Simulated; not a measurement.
Computed results, one entry a study.

```xyz
3
Lattice="4.506 0.000 0.000 -2.253 3.902 0.000 0.000 0.000 2.882" Properties=species:S:1:pos:R:3 pbc="T T T" subject="Is VZnIn in the AlB2 type a stable metal?" method="DFT PBE, scalar-relativistic, plane waves, PAW; PAW set soft_1" program="unnamed code" settings_of_one_run="cutoff 420 eV, 6×6×8 k-mesh, Methfessel-Paxton occupations, smearing width 0.2 eV, 3×3×2 q-mesh, PAW set soft 1" cost="7 runs, 6.1 min in all on 4 threads of Arm Neoverse V1, shared host (the runs of this entry)" notes="The structure was built from a prototype and need not be the compound’s stable phase. This run has no spin polarisation, although V can carry a moment. The program’s warnings: phonon interpolation lacks quadrupole term and vibrations at or below zero. The structure is a hand-built model. The structure was built by hand as an ordered model, and its stability against other phases was not tested." phonon_run_of_the_rows_without_a_label_of_their_own="PBE, q 3×3×2, k 6×6×8" softest_mode_on_the_q_mesh="-87.6 cm⁻¹ at q = (-0.333, -0.333, 0.5)" highest_frequency_solved_or_plainly_interpolated="230 cm⁻¹"
V     0.000    0.000    0.000
In    0.000    2.601    1.441
Zn    2.253    1.301    1.441
```

[Logs are printed without paths, hosts, clocks, repeated set-up lines and the standing remarks that a program may print on its own settings, such as how far it seeks lower states.]

[Hosts, paths, dates, database ids (printed as entryN), source tags and the programs' standing remarks are cut or masked in the printed files.]
